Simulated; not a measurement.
The system is V(111) monolayer.

The cell holds 1 atom: 1 V. Its edges and angles: a = 4.271 Å, b = 4.271 Å, c = 18.000 Å, α = 90.0°, β = 90.0°, γ = 60.0°. Vacuum lies along c.

```xyz
1
Lattice="4.2709 0.0000 0.0000 2.1355 3.6987 0.0000 0.0000 0.0000 18.0000" Properties=species:S:1:pos:R:3
V     4.2709    2.4658    9.0000
```

Level of theory: plane-wave DFT, PBE, built-in PAW. Settings: metal V, face 111, setting 1 layer. The ladder's slabs use the tabulated experimental lattice constant (two decimals; a low-temperature value for the alkali metals). This open face is not relaxed here, and relaxation moves such faces by up to a few tenths of an eV. The main runs have no spin polarisation; a magnetic state could lie lower and would change these results.

Running mean over 0.8718 Å of the planar mean; the ramp of the sawtooth is left out.

Predict the electron's electrostatic potential energy less the Fermi level against z.

In the vacuum the potential turns flat, and its height over the Fermi level, 3.96 eV, is the work function of the face beside that plateau.

Table of electron's electrostatic potential energy less the Fermi level by z:

| z (Å) | electron's electrostatic potential energy less the Fermi level (eV) |
| --- | --- |
| 2.88 | 3.96 |
| 3.17 | 3.96 |
| 3.60 | 3.96 |
| 3.89 | 3.96 |
| 4.18 | 3.96 |
| 4.46 | 3.96 |
| 4.90 | 3.96 |
| 5.18 | 3.95 |
| 5.47 | 3.95 |
| 5.90 | 3.93 |
| 6.19 | 3.90 |
| 6.48 | 3.85 |
| 6.91 | 3.68 |
| 7.20 | 3.45 |
| 7.49 | 3.02 |
| 7.78 | 2.23 |
| 8.21 | -0.148 |
| 8.50 | -2.00 |
| 8.78 | -3.30 |
| 9.22 | -3.30 |
| 9.50 | -2.00 |
| 9.79 | -0.148 |
| 10.22 | 2.23 |
| 10.51 | 3.02 |
| 10.80 | 3.45 |
| 11.09 | 3.68 |
| 11.52 | 3.85 |
| 11.81 | 3.90 |
| 12.10 | 3.93 |
| 12.53 | 3.95 |
| 12.82 | 3.95 |
| 13.10 | 3.96 |
| 13.54 | 3.96 |
| 13.82 | 3.96 |
| 14.11 | 3.96 |
| 14.40 | 3.96 |
| 14.83 | 3.96 |
| 15.12 | 3.96 |

Measured cost of this study's runs, whether or not they are used above (SCF, PBE, V, k-mesh 11×11×1, cutoff 420 eV), all on 2 threads of Arm Neoverse N1, shared host:

| atoms | runs | wall time |
| --- | --- | --- |
| 1 | 1 | 9.1 s |
| 2 | 1 | 12 s |
| 3 | 1 | 20 s |
| 4 | 1 | 28 s |
| 5 | 1 | 38 s |
| 6 | 1 | 49 s |
| 8 | 1 | 77 s |
| 10 | 1 | 1.8 min |
| 13 | 1 | 3 min |
| 11 | 3 | 89 s to 2.7 min each |

[Logs are printed without paths, hosts, clocks, repeated set-up lines and the standing remarks that a program may print on its own settings, such as how far it seeks lower states.]

[Hosts, paths, dates, database ids (printed as entryN), source tags and the programs' standing remarks are cut or masked in the printed files.]

[Maps of the electrostatic potential energy from the program leave out the sawtooth potential of an applied field or a dipole correction, so their vacuum need not be flat; planar profiles and work functions include it.]
